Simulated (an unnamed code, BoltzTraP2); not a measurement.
# Band extrema and thermoelectric coefficients of BaCaS2 (invented, CuAu-ordered zincblende type), part 2 of 4

Aim: where do the bands of BaCaS2 (invented, CuAu-ordered zincblende type) have their extrema, how heavy are electrons and holes, and what Seebeck coefficient follows?

unnamed code; DFT PBE, scalar-relativistic, plane waves, PAW.

So far, gap on the ground-state mesh (eV): step 2 (a first look on a coarse mesh) 2.47; step 3 (relaxing cell and atoms) 2.47.

### 4. Relaxing the structure

Band edges move by tens of meV for each per cent of volume, so cell and ions are relaxed before anything is read from the bands.

input.yaml reads:

```yaml
crystal:
  lattice:
    - [4.7114047358, 0.0, 0.0]
    - [0.0, 4.7114047358, 0.0]
    - [0.0, 0.0, 6.6538828548]
  atoms:
    - { symbol: Ca, position: [0.0, 0.0, 0.0] }
    - { symbol: Ba, position: [0.5, 0.5, 0.5] }
    - { symbol: S, position: [0.0, 0.5, 0.2164474457] }
    - { symbol: S, position: [0.5, 0.0, 0.7835525543] }
kpoints:
  mp_grid: { grid: [6, 6, 4] }
hamiltonian:
  xc: pbe
scf:
  occupations: { method: gaussian, width: 0.02 }
output:
  forces: true
  stress: true
  eigenvalues: true
  write_density: true
  write_potential: true
  elf: true
  volumetric_format: npy
relax:
  adjacent_minimum: "off"
  f_tol: 0.005
  max_steps: 80
  cell: { stress_tol: 0.05 }
```

Launch:

```console
$ dft run input.yaml --threads 2 --pin off --max-ram 5120MiB --backend cpu --events-out ev --progress --plain --runs-dir out
```

Numbers of over 12 decimals in the logs are rounded to 6 here.

Log:

```text
[...]
Crystal: 4 atoms, lattice volume = 147.698 Å³
Basis set: ecut = 420 eV, 2887 PW (Γ), exchange–correlation on 64×64×90 points (8 copies of the dense FFT grid, shifted against one another)
Bands: 20, of which v1, the nominal top of the filled ones, is band 16 counted from 1 (15 counted from 0)
Symmetry: 8 space group operations
[...]
k-points: 30 of 144 (time reversal used)
[...]
SCF iter   1: F=—  HF=-9578.032761 eV  |F-HF|=—  |Δ(HF+E_count)|=         —  Δρ=8.51e-4  dr2=1.65e-3  ethr=1.77e-3  ⟨swp⟩=10.1  Hψ=4043  notcnv=0
[...]
SCF iter   6: F=-9578.035310 eV  HF=-9578.035310 eV  |F-HF|=8.08e-8  |Δ(HF+E_count)|=   9.13e-7  Δρ=4.86e-6  dr2=4.95e-8  ethr=3.13e-10  ⟨swp⟩=8.6  Hψ=4919  notcnv=0
SCF 1 converged in 6 iterations: F = -9578.035310 eV  dr2 = 4.95e-8
[...]
relax step   1: F+E_penalty+E_count = -9578.03530972 eV  Δ(F+E_penalty+E_count) = +0.000e0 eV  max|allowed force component| = 1.669e-3 eV/Å  Δτ_max = 0.0000 Å  P = -0.005 GPa  Ω = 147.698 Å³  (6 SCF iters, dr2 threshold 1.00e-7 eV, accepted)
Crystal: 4 atoms, lattice volume = 147.668 Å³
[...]
SCF iter   4: F=-9578.035413 eV  HF=-9578.035413 eV  |F-HF|=1.29e-9  |Δ(HF+E_count)|=   5.35e-8  Δρ=9.72e-7  dr2=2.05e-9  ethr=2.72e-11  ⟨swp⟩=9.0  Hψ=4164  notcnv=0
SCF 2 converged in 4 iterations: F = -9578.035413 eV  dr2 = 2.05e-9
relax step   2: F+E_penalty+E_count = -9578.03541309 eV  Δ(F+E_penalty+E_count) = -1.034e-4 eV  max|allowed force component| = 2.824e-3 eV/Å  Δτ_max = 0.0000 Å  P = +0.002 GPa  Ω = 147.668 Å³  energy of the carried Pulay correction = +5.150e-7 eV  (4 SCF iters, dr2 threshold 8.71e-9 eV, accepted)
Crystal: 4 atoms, lattice volume = 147.563 Å³
Basis set: ecut = 420 eV, 2893 PW (Γ), exchange–correlation on 64×64×90 points (8 copies of the dense FFT grid, shifted against one another)
[...]
SCF iter   8: F=-9578.035847 eV  HF=-9578.035847 eV  |F-HF|=1.82e-11  |Δ(HF+E_count)|=  2.13e-10  Δρ=5.59e-8  dr2=1.21e-11  ethr=1.00e-12  ⟨swp⟩=6.1  Hψ=3145  notcnv=0
SCF 3 converged in 8 iterations: F = -9578.035847 eV  dr2 = 1.21e-11
relax step   3: F+E_penalty+E_count = -9578.03584662 eV  Δ(F+E_penalty+E_count) = -4.335e-4 eV  max|allowed force component| = 2.889e-3 eV/Å  Δτ_max = 0.0068 Å  P = +0.007 GPa  Ω = 147.563 Å³  energy of the carried Pulay correction = +2.510e-6 eV  (8 SCF iters, accepted)
[...]
relax step   4: F+E_penalty+E_count = -9578.03586380 eV  Δ(F+E_penalty+E_count) = -1.718e-5 eV  max|allowed force component| = 7.795e-4 eV/Å  Δτ_max = 0.0005 Å  P = -0.002 GPa  Ω = 147.585 Å³  energy of the carried Pulay correction = +2.259e-6 eV  (6 SCF iters, accepted)
[...]
SCF iter   4: F=-9578.035863 eV  HF=-9578.035863 eV  |F-HF|=5.46e-12  |Δ(HF+E_count)|=   2.42e-8  Δρ=9.43e-8  dr2=8.12e-12  ethr=1.00e-12  ⟨swp⟩=4.7  Hψ=3306  notcnv=0
SCF 5 converged in 4 iterations: F = -9578.035863 eV  dr2 = 8.12e-12
relax step   5: F+E_penalty+E_count = -9578.03586256 eV  Δ(F+E_penalty+E_count) = +1.238e-6 eV  max|allowed force component| = 7.802e-4 eV/Å  Δτ_max = 0.0000 Å  P = -0.002 GPa  Ω = 147.585 Å³  stress off target by 3.01e-3 GPa  SCF on the basis re-selected at this cell (its energy is not comparable with the rows above)  (4 SCF iters)
[...]
SCF converged after 4 iterations
Free energy (F): -9578.035863 eV
[...]
Internal energy: -9578.035863 eV  (E = F + TS)
E sigma→0 (E₀):  -9578.035863 eV
Fermi energy:    4.638014 eV
[...]
--- Forces (eV/Å), atoms counted from 1 ---
  atom   1  Ca    -0.00000000     0.00000000     0.00000000
  atom   2  Ba    -0.00000000     0.00000000     0.00000000
  atom   3  S      0.00000000    -0.00000000    -0.00078020
  atom   4  S      0.00000000    -0.00000000     0.00078020
  max |Σ_I F_I| component: 5.59e-17 eV/Å
--- Stress (GPa, compression-positive) ---
       -0.001470       0.000000      -0.000000
        0.000000      -0.001470      -0.000000
       -0.000000      -0.000000      -0.003007
  P = ⅓ Tr σ = -0.0020 GPa (-0.020 kbar)
--- Band table (eV; the first three rows and the last of 30) ---
  k-point 0: bands = [... 12 lower, 2.4421, 2.5192, 2.8591, 2.8591, 5.8715, 6.4980, 7.8907, 8.2382]
  k-point 1: bands = [... 12 lower, 2.4181, 2.4181, 2.8717, 2.8717, 6.3352, 6.6843, 7.7553, 8.3477]
  k-point 2: bands = [... 12 lower, 2.3956, 2.3956, 2.8828, 2.8828, 6.9413, 7.1303, 7.3234, 8.5261]
  k-point 29: bands = [... 12 lower, 2.5694, 2.6889, 2.9235, 2.9235, 6.6239, 6.6239, 7.0532, 8.2941]
--- Relaxed structure (4 steps of the walk, 4 accepted, 1 SCFs on fresh bases) ---
[...]
cell:  # Å, volume = 147.5848 Å³
    - [4.747939, 0, 5.145957300707146e-18]
    - [0, 4.747939, 0]
    - [7.267598301315136e-18, 0, 6.546833]
  atoms:
    - { symbol: Ca, position: [0, 0, 0] }
    - { symbol: Ba, position: [0.5, 0.5, 0.500000] }
    - { symbol: S, position: [0, 0.5, 0.215342] }
    - { symbol: S, position: [0.5, 0.0, 0.784658] }
```

Wall time 23 s (2 threads of Intel Xeon Platinum 8259CL at 2.50GHz (Skylake/Cascade Lake), shared host); peak memory 0.49 GiB; 44 s of CPU time.

The steps of the relaxation:

```csv
step,energy less that of the first step (eV),largest force component (eV/Å),pressure (GPa),volume (Å³)
1,0.0000,0.0017,0.00,147.70
2,-0.0001,0.0028,0.00,147.67
3,-0.0005,0.0029,0.01,147.56
4,-0.0006,0.0008,0.00,147.58
5*,-0.0006,0.0008,0.00,147.58
```

Relaxation steps marked * repeat the geometry before them on a plane-wave basis chosen anew for their cell, so energy and pressure can jump there.

The run keeps the 8 symmetry operations that it works with, so distortions that break them were not tested.

```
conventional cell, symmetrised  before  after  change
                         a (Å)   4.711  4.748  +0.8 %
                         b (Å)   4.711  4.748  +0.8 %
                         c (Å)   6.654  6.547  -1.6 %
              volume (Å³/atom)   36.92  36.90  -0.1 %
```

This step gave:

* free energy: -9578.0359 eV
* pressure: -0.001982 GPa
* energy per atom: -2394.5090 eV
* volume per atom: 36.90 Å³
* gap on the ground-state mesh: 2.467 eV
* direct gap on the ground-state mesh: 3.012 eV

ELF in the ac plane at fractional y = 0.500, with atoms of Ba and S within 0.2 Å of it. It is the smooth field of the valence electrons, not physical close to the nuclei.

Ten even steps from '0' (0.00) to '9' (0.89), each cell a mean:
```
65310000000245
22100000000012
00000000000000
00000000000000
00000001000000
00002455531000
00037999985100
00169987998300
10169820599300
42159710398213
75227854785136
98624899972379
99852477622799
47983122115996
05996100037982
27997300148985
89986200147899
99874100025789
88641000002578
```
Columns run along a (4.7 Å), rows up along c (6.5 Å). Atoms in or near the plane, at fractional coordinates: Ba at (0.50, 0.50), S at (0.00, 0.22).

Valence density in the ac plane at fractional y = 0.500, with atoms of Ba and S within 0.2 Å of it. It is the smooth field of the valence electrons, not physical close to the nuclei.

Ten even steps from '_' (0.0 e/Å³) to '@' (1.3 e/Å³), each cell a mean:
```
____________________________
____________________________
____________________________
____________________________
____________________________
__________....::..__________
________..--****++::..______
______..==%%@@@@@@**::______
______..**@@**==%%@@==..____
______..**@@++::##@@==..____
........++%%%%##@@##--..__..
--::....::++%%%%##==....::--
##**--::..::----::....::==**
**##**::..__________..==####
..****--..__________..==##==
++##**::____________..--##**
##**--..______________::++##
==--..________________..::--
....______________________..
```
Columns run along a (4.7 Å), rows up along c (6.5 Å). Atoms in or near the plane, at fractional coordinates: Ba at (0.50, 0.50), S at (0.00, 0.22).

Electrostatic potential energy in the ac plane at fractional y = 0.500, with atoms of Ba and S within 0.2 Å of it. With pseudopotentials it is smooth inside the atoms' cores, unlike the true potential.

Ten even steps from '_' (-36 eV) to '@' (9 eV), each cell a mean:
```
@@@@@@@@@@@@@@@@@@@@@@@@@@@@
@@@@@@@@@@@@@@@@@@@@@@@@@@@@
@@@@@@@@@@@@@@@@@@@@@@@@@@@@
@@@@@@@@@@@@@@@@@@@@@@@@@@@@
@@@@@@@@@@@@%%%%%%@@@@@@@@@@
@@@@@@@@%%%%######%%%%@@@@@@
@@@@@@%%##++==--==**%%%%@@@@
@@@@%%%%++::____..--##%%@@@@
@@@@%%##==________..++%%@@@@
@@@@%%##--________..++%%@@@@
@@@@@@%%==..______::**%%@@@@
%%%%@@%%##==::..--++##%%@@%%
--++%%%%%%##******%%%%%%##==
....++%%@@%%%%%%%%@@@@##--..
--..==%%@@@@@@@@@@@@@@##::..
....++@@@@@@@@@@@@@@@@##--..
::==##@@@@@@@@@@@@@@@@@@**--
##%%@@@@@@@@@@@@@@@@@@@@@@%%
@@@@@@@@@@@@@@@@@@@@@@@@@@@@
```
Columns run along a (4.7 Å; values clipped at the 3rd and 97th percentile), rows up along c (6.5 Å). Atoms in or near the plane, at fractional coordinates: Ba at (0.50, 0.50), S at (0.00, 0.22).

### 5. Tight relaxation

The runs that follow take small differences, which need a base closer to rest than an ordinary relaxation gives.

input.yaml reads:

```yaml
crystal:
  lattice:
    - [4.7479393658, 0.0, 0.0]
    - [0.0, 4.7479393658, 0.0]
    - [0.0, 0.0, 6.5468328124]
  atoms:
    - { symbol: Ca, position: [0.0, 0.0, 0.0] }
    - { symbol: Ba, position: [0.5, 0.5, 0.5] }
    - { symbol: S, position: [0.0, 0.5, 0.2153423656] }
    - { symbol: S, position: [0.5, 0.0, 0.7846576344] }
kpoints:
  mp_grid: { grid: [6, 6, 4] }
hamiltonian:
  xc: pbe
scf:
  occupations: { method: fixed }
output:
  forces: true
  stress: true
  eigenvalues: true
relax:
  adjacent_minimum: "off"
  f_tol: 0.001
  max_steps: 60
  cell: { stress_tol: 0.01 }
```

Log:

```text
[...]
Crystal: 4 atoms, lattice volume = 147.585 Å³
Basis set: ecut = 420 eV, 2893 PW (Γ), exchange–correlation on 64×64×90 points (8 copies of the dense FFT grid, shifted against one another)
Bands: 20, of which v1, the nominal top of the filled ones, is band 16 counted from 1 (15 counted from 0)
Symmetry: 8 space group operations
[...]
k-points: 30 of 144 (time reversal used)
[...]
--- Relaxed structure (1 steps of the walk, 1 accepted, 1 SCFs on fresh bases) ---
[...]
cell:  # Å, volume = 147.5848 Å³
    - [4.7479393658, 0.0, 0.0]
    - [0.0, 4.7479393658, 0.0]
    - [0.0, 0.0, 6.5468328124]
  atoms:
    - { symbol: Ca, position: [0.0, 0.0, 0.0] }
    - { symbol: Ba, position: [0.5, 0.5, 0.5] }
    - { symbol: S, position: [0.0, 0.5, 0.215342] }
    - { symbol: S, position: [0.5, 0.0, 0.7846576344] }
[key lines of the parts left out:]
SCF converged after 7 iterations
Free energy (F): -9578.035863 eV
Fermi energy:    3.404536 eV
P = ⅓ Tr σ = -0.0020 GPa (-0.020 kbar)
```

The job ended after 9.4 s (2 threads; peak memory 0.48 GiB).

Little changed from the start: no atom moved by 0.005 Å and no cell edge by 0.1 %.

This step gave:

| Property | Result |
| --- | --- |
| pressure | -0.001981 GPa |

### 6. Band mesh and path

Transport needs the bands over the whole zone. They are solved at fixed density on 12×12×10 points, with empty bands.

input.yaml, the sections that differ from step 5:

```yaml
kpoints:
  mp_grid: { grid: [6, 6, 4] }
  band_path:
    path:
      - [[0.0, 0.0, 0.0], [0.0, 0.5, 0.0], [0.5, 0.5, 0.0], [0.0, 0.0, 0.0], [0.0, 0.0, 0.5], [0.0, 0.5, 0.5], [0.5, 0.5, 0.5], [0.0, 0.0, 0.5]]
      - [[0.0, 0.5, 0.0], [0.0, 0.5, 0.5]]
      - [[0.5, 0.5, 0.0], [0.5, 0.5, 0.5]]
    npoints: 8
scf:
  occupations: { method: gaussian, width: 0.01 }
  n_extra_bands: 10
output:
  eigenvalues: true
  boltztrap: { nscf_kmesh: [12, 12, 10] }
checkpoint:
  read: start.run
  write: ck
  compress: false
  write_wavefunctions: false
  write_every: 100000
# crystal, hamiltonian: as in step 5
# relax: removed
```

Log:

```text
Warning: checkpoint.read: basis.xc_grid differs: saved 2, current 1 (points along each axis for each point of the dense box; where the key is left out runs that use forces, runs that use the stress, dielectric runs by a finite field, finite-displacement phonons, runs of phonons.displacement_patterns under a GGA or a meta-GGA, phonons by method: dfpt, dielectric runs by the response, runs on support functions, runs on [...]
[...]
Crystal: 4 atoms, lattice volume = 147.585 Å³
Basis set: ecut = 420 eV, 2893 PW (Γ)
Bands: 26, of which v1, the nominal top of the filled ones, is band 16 counted from 1 (15 counted from 0)
Symmetry: 8 space group operations
[...]
k-points: 30 of 144 (time reversal used)
[...]
SCF iter   3: F=-9578.035984 eV  HF=-9578.035984 eV  |F-HF|=2.21e-9  |Δ(HF+E_count)|=  1.64e-10  Δρ=1.02e-6  dr2=1.38e-9  ethr=1.77e-11  ⟨swp⟩=1.0  Hψ=1797  notcnv=0
SCF 1 converged in 3 iterations: F = -9578.035984 eV  dr2 = 1.38e-9
[...]
NSCF: frozen V_eff on 75 k-points
[...]
SCF converged after 3 iterations
Free energy (F): -9578.035984 eV
[...]
Internal energy: -9578.035984 eV  (E = F + TS)
E sigma→0 (E₀):  -9578.035984 eV
Fermi energy:    4.638141 eV
[...]
--- Band table (eV; the first three rows and the last of 30) ---
  k-point 0: bands = [... 12 lower, 2.4421, 2.5192, 2.8591, 2.8591, 5.8717, 6.4983, 7.8908, 8.2382, ... 6 higher]
  k-point 1: bands = [... 12 lower, 2.4181, 2.4181, 2.8718, 2.8718, 6.3354, 6.6846, 7.7554, 8.3477, ... 6 higher]
  k-point 2: bands = [... 12 lower, 2.3957, 2.3957, 2.8829, 2.8829, 6.9415, 7.1303, 7.3237, 8.5261, ... 6 higher]
  k-point 29: bands = [... 12 lower, 2.5695, 2.6890, 2.9235, 2.9235, 6.6242, 6.6242, 7.0532, 8.2941, ... 6 higher]
```

Run time: 24 s. Hardware: 2 threads; peak memory 0.64 GiB.

This step gave:

```
free energy                         : -9578.0360 eV
direct gap on the ground-state mesh : 3.013 eV
```

Electronic bands along the path, in eV, zero at the Fermi level of the run; v1 is the highest filled band, c1 the lowest empty one:

```csv
point,v4,v3,v2,v1,c1,c2,c3,c4
Γ,-2.20,-2.12,-1.78,-1.78,1.23,1.86,3.25,3.60
halfway,-2.17,-2.08,-1.88,-1.80,1.95,2.08,3.25,3.47
X,-2.14,-1.96,-1.94,-1.83,2.49,2.67,3.20,3.29
halfway,-2.18,-1.93,-1.87,-1.41,2.04,2.37,2.71,3.77
M,-2.13,-1.78,-1.78,-1.23,2.09,2.09,2.44,4.01
halfway,-2.19,-2.17,-1.93,-1.52,1.98,2.35,2.69,3.60
Γ,-2.20,-2.12,-1.78,-1.78,1.23,1.86,3.25,3.60
halfway,-2.22,-2.22,-1.77,-1.77,1.70,2.05,3.12,3.71
Z,-2.24,-2.24,-1.75,-1.75,2.30,2.49,2.69,3.89
halfway,-2.20,-2.16,-1.81,-1.76,2.69,2.70,3.06,3.81
R,-2.15,-1.99,-1.89,-1.70,2.98,3.24,3.54,3.54
halfway,-2.31,-1.97,-1.86,-1.68,2.46,2.53,2.72,3.61
A,-2.07,-1.95,-1.72,-1.72,1.99,1.99,2.42,3.66
halfway,-2.29,-2.16,-1.79,-1.77,2.63,2.76,3.17,3.29
Z,-2.24,-2.24,-1.75,-1.75,2.30,2.49,2.69,3.89
jump to X,-2.14,-1.96,-1.94,-1.83,2.49,2.67,3.20,3.29
halfway,-2.14,-1.97,-1.86,-1.80,2.79,2.79,3.35,3.57
R,-2.15,-1.99,-1.89,-1.70,2.98,3.24,3.54,3.54
jump to M,-2.13,-1.78,-1.78,-1.23,2.09,2.09,2.44,4.01
halfway,-2.29,-1.75,-1.75,-1.47,2.04,2.04,2.43,3.81
A,-2.07,-1.95,-1.72,-1.72,1.99,1.99,2.42,3.66
```

On this path the gap is indirect, 2.47 eV, with the valence top at M and the conduction bottom at Γ. The least direct gap is 3.01 eV.

### 7. Locating the extrema

An extremum need not lie on a mesh point. Small steps around each candidate give slope and curvature, and a Newton step moves towards the true extremum.

input.yaml, the sections that differ from step 6:

```yaml
kpoints:
  mp_grid: { grid: [6, 6, 4] }
output:
  eigenvalues: true
  eigenstates:
    kpoints:
      - [0.333333333, -0.5, 0.0]
      - [0.369594679, -0.5, 0.0]
      - [0.333333333, -0.463738654, 0.0]
      - [0.333333333, -0.5, 0.05]
      - [0.358973977, -0.474359357, 0.0]
      - [0.358973977, -0.525640643, 0.0]
      - [0.358973977, -0.5, 0.035355339]
      - [0.358973977, -0.5, -0.035355339]
      - [0.333333333, -0.474359357, 0.035355339]
      - [0.333333333, -0.474359357, -0.035355339]
      - [0.297071988, -0.5, 0.0]
      - [0.333333333, -0.536261346, 0.0]
      - [0.333333333, -0.5, -0.05]
      - [0.30769269, -0.525640643, 0.0]
      - [0.30769269, -0.474359357, 0.0]
      - [0.30769269, -0.5, -0.035355339]
      - [0.30769269, -0.5, 0.035355339]
      - [0.333333333, -0.525640643, -0.035355339]
      - [0.333333333, -0.525640643, 0.035355339]
# crystal, hamiltonian, scf, checkpoint: as in step 6
```

Log:

```text
[...]
Crystal: 4 atoms, lattice volume = 147.585 Å³
Basis set: ecut = 420 eV, 2893 PW (Γ)
Bands: 26, of which v1, the nominal top of the filled ones, is band 16 counted from 1 (15 counted from 0)
Symmetry: 8 space group operations
[...]
k-points: 30 of 144 (time reversal used)
[...]
SCF iter   3: F=-9578.035984 eV  HF=-9578.035984 eV  |F-HF|=2.21e-9  |Δ(HF+E_count)|=  1.64e-10  Δρ=1.02e-6  dr2=1.38e-9  ethr=1.77e-11  ⟨swp⟩=1.0  Hψ=1797  notcnv=0
SCF 1 converged in 3 iterations: F = -9578.035984 eV  dr2 = 1.38e-9
[...]
SCF converged after 3 iterations
Free energy (F): -9578.035984 eV
[...]
Internal energy: -9578.035984 eV  (E = F + TS)
E sigma→0 (E₀):  -9578.035984 eV
Fermi energy:    4.638141 eV
[...]
--- Band table (eV; the first three rows and the last of 30) ---
  k-point 0: bands = [... 12 lower, 2.4421, 2.5192, 2.8591, 2.8591, 5.8717, 6.4983, 7.8908, 8.2382, ... 6 higher]
  k-point 1: bands = [... 12 lower, 2.4181, 2.4181, 2.8718, 2.8718, 6.3354, 6.6846, 7.7554, 8.3477, ... 6 higher]
  k-point 2: bands = [... 12 lower, 2.3957, 2.3957, 2.8829, 2.8829, 6.9415, 7.1303, 7.3237, 8.5261, ... 6 higher]
  k-point 29: bands = [... 12 lower, 2.5695, 2.6890, 2.9235, 2.9235, 6.6242, 6.6242, 7.0532, 8.2941, ... 6 higher]
```

Elapsed: 6.1 s, on 2 threads; peak memory 0.46 GiB.

### 8. Locating the extrema

input.yaml, the sections that differ from step 7:

```yaml
output:
  eigenvalues: true
  eigenstates:
    kpoints:
      - [0.31217734, -0.5, 0.0]
      - [0.324264455, -0.5, 0.0]
      - [0.31217734, -0.487912885, 0.0]
      - [0.31217734, -0.5, 0.016666667]
      - [0.320724221, -0.491453119, 0.0]
      - [0.320724221, -0.508546881, 0.0]
      - [0.320724221, -0.5, 0.011785113]
      - [0.320724221, -0.5, -0.011785113]
      - [0.31217734, -0.491453119, 0.011785113]
      - [0.31217734, -0.491453119, -0.011785113]
      - [0.300090225, -0.5, 0.0]
      - [0.31217734, -0.512087115, 0.0]
      - [0.31217734, -0.5, -0.016666667]
      - [0.303630459, -0.508546881, 0.0]
      - [0.303630459, -0.491453119, 0.0]
      - [0.303630459, -0.5, -0.011785113]
      - [0.303630459, -0.5, 0.011785113]
      - [0.31217734, -0.508546881, -0.011785113]
      - [0.31217734, -0.508546881, 0.011785113]
# crystal, kpoints, hamiltonian, scf, checkpoint: as in step 7
```

Log:

```text
[...]
Crystal: 4 atoms, lattice volume = 147.585 Å³
Basis set: ecut = 420 eV, 2893 PW (Γ)
Bands: 26, of which v1, the nominal top of the filled ones, is band 16 counted from 1 (15 counted from 0)
Symmetry: 8 space group operations
[...]
k-points: 30 of 144 (time reversal used)
[...]
--- Band table (eV; the first three rows and the last of 30) ---
  k-point 0: bands = [... 12 lower, 2.4421, 2.5192, 2.8591, 2.8591, 5.8717, 6.4983, 7.8908, 8.2382, ... 6 higher]
  k-point 1: bands = [... 12 lower, 2.4181, 2.4181, 2.8718, 2.8718, 6.3354, 6.6846, 7.7554, 8.3477, ... 6 higher]
  k-point 2: bands = [... 12 lower, 2.3957, 2.3957, 2.8829, 2.8829, 6.9415, 7.1303, 7.3237, 8.5261, ... 6 higher]
  k-point 29: bands = [... 12 lower, 2.5695, 2.6890, 2.9235, 2.9235, 6.6242, 6.6242, 7.0532, 8.2941, ... 6 higher]
[key lines of the parts left out:]
SCF converged after 3 iterations
Free energy (F): -9578.035984 eV
Fermi energy:    4.638141 eV
```

Run time: 5.9 s. Hardware: 2 threads; peak memory 0.46 GiB.

[end of part 2 of 4]

[Launcher and loader lines and one remark on files are left out of these logs.]

[Logs are printed without paths, hosts, clocks, repeated set-up lines and the standing remarks that a program may print on its own settings, such as how far it seeks lower states.]

[Hosts, paths, dates, database ids (printed as entryN), source tags and the programs' standing remarks are cut or masked in the printed files.]
